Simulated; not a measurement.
## 2H-WSeTe bilayer, 2H (AA'): gap against displacement field D/eps0, fitted and tested on a withheld row

System: 2H-WSeTe bilayer, 2H (AA'), 2 Te, 2 W and 2 Se in the cell. Cell as run: a = 3.392, b = 3.392, c = 51.052 Å, angles 90.0, 90.0, 120.0°, 6 atoms. From the study “The 2H-WSeTe bilayer (2H stacking) between two gates”.

Method: plane-wave DFT, PBE-D3(BJ), built-in PAW; response to a displacement field between two gates. The program's warnings: xc potential rough in thin density. Spin-orbit coupling is left out, which matters for the bands of elements this heavy.

The smaller of the gaps on the path and on the k-mesh, counted as 0 under 0.03 eV.

Results; the value marked ? is withheld:

```tsv
displacement field D/eps0 (V/nm)	gap (eV)
-1.8095	0.9464
0	0.8399
0.90476	0.7848
1.8095	?
2.7143	0.6727
3.619	0.6163
```

**Question.** What gap should the row at displacement field D/eps0 = 1.8095 V/nm hold? Fit a suitable law to the other rows.

**Law.** A field shifts band edges to first order where they sit on different layers and to second order through mixing, so the gap is fitted as a parabola in the field. In symbols, E_g = c0 + c1 D + c2 D², with gap in eV.

**Fit.** Least squares on 5 rows gives c0 = 0.839558, c1 = -0.059996 and c2 = -4.8848e-4.

```tsv
displacement field D/eps0 (V/nm)	computed	fit	computed − fit
-1.8095	0.9464	0.94652	-0.00012
0	0.8399	0.83956	0.00034
0.90476	0.7848	0.78488	-0.00008
2.7143	0.6727	0.67311	-0.00041
3.619	0.6163	0.61603	0.00027
```

The linear term is -0.06 eV per V/nm and the quadratic one -4.9e-4 eV per (V/nm)².

**Prediction.** At displacement field D/eps0 = 1.8095 V/nm the law predicts 0.72940 eV. The computed value is 0.7290 eV, 0.00040 below the prediction (0.1 % of it). The row lies between fitted rows, so this is an interpolation. The miss is 1.4 times the rms residual of the fit, 0.00027.

Measured cost of this study's runs, whether or not they are used above (PBE-D3(BJ), TeWSe, 6 atoms, k-mesh 24×24×1, cutoff 420 eV), all on 4 threads of Intel Xeon Platinum 8375C at 2.90GHz (Ice Lake), shared host:

| run | runs | wall time |
| --- | --- | --- |
| SCF, bands and DOS | 3 | 77 to 81 s each |
| SCF and bands | 3 | 76 to 86 s each |

[Logs are printed without paths, hosts, clocks, repeated set-up lines and the standing remarks that a program may print on its own settings, such as how far it seeks lower states.]

[Hosts, paths, dates, database ids (printed as entryN), source tags and the programs' standing remarks are cut or masked in the printed files.]

[Maps of the electrostatic potential energy from the program leave out the sawtooth potential of an applied field or a dipole correction, so their vacuum need not be flat; planar profiles and work functions include it.]
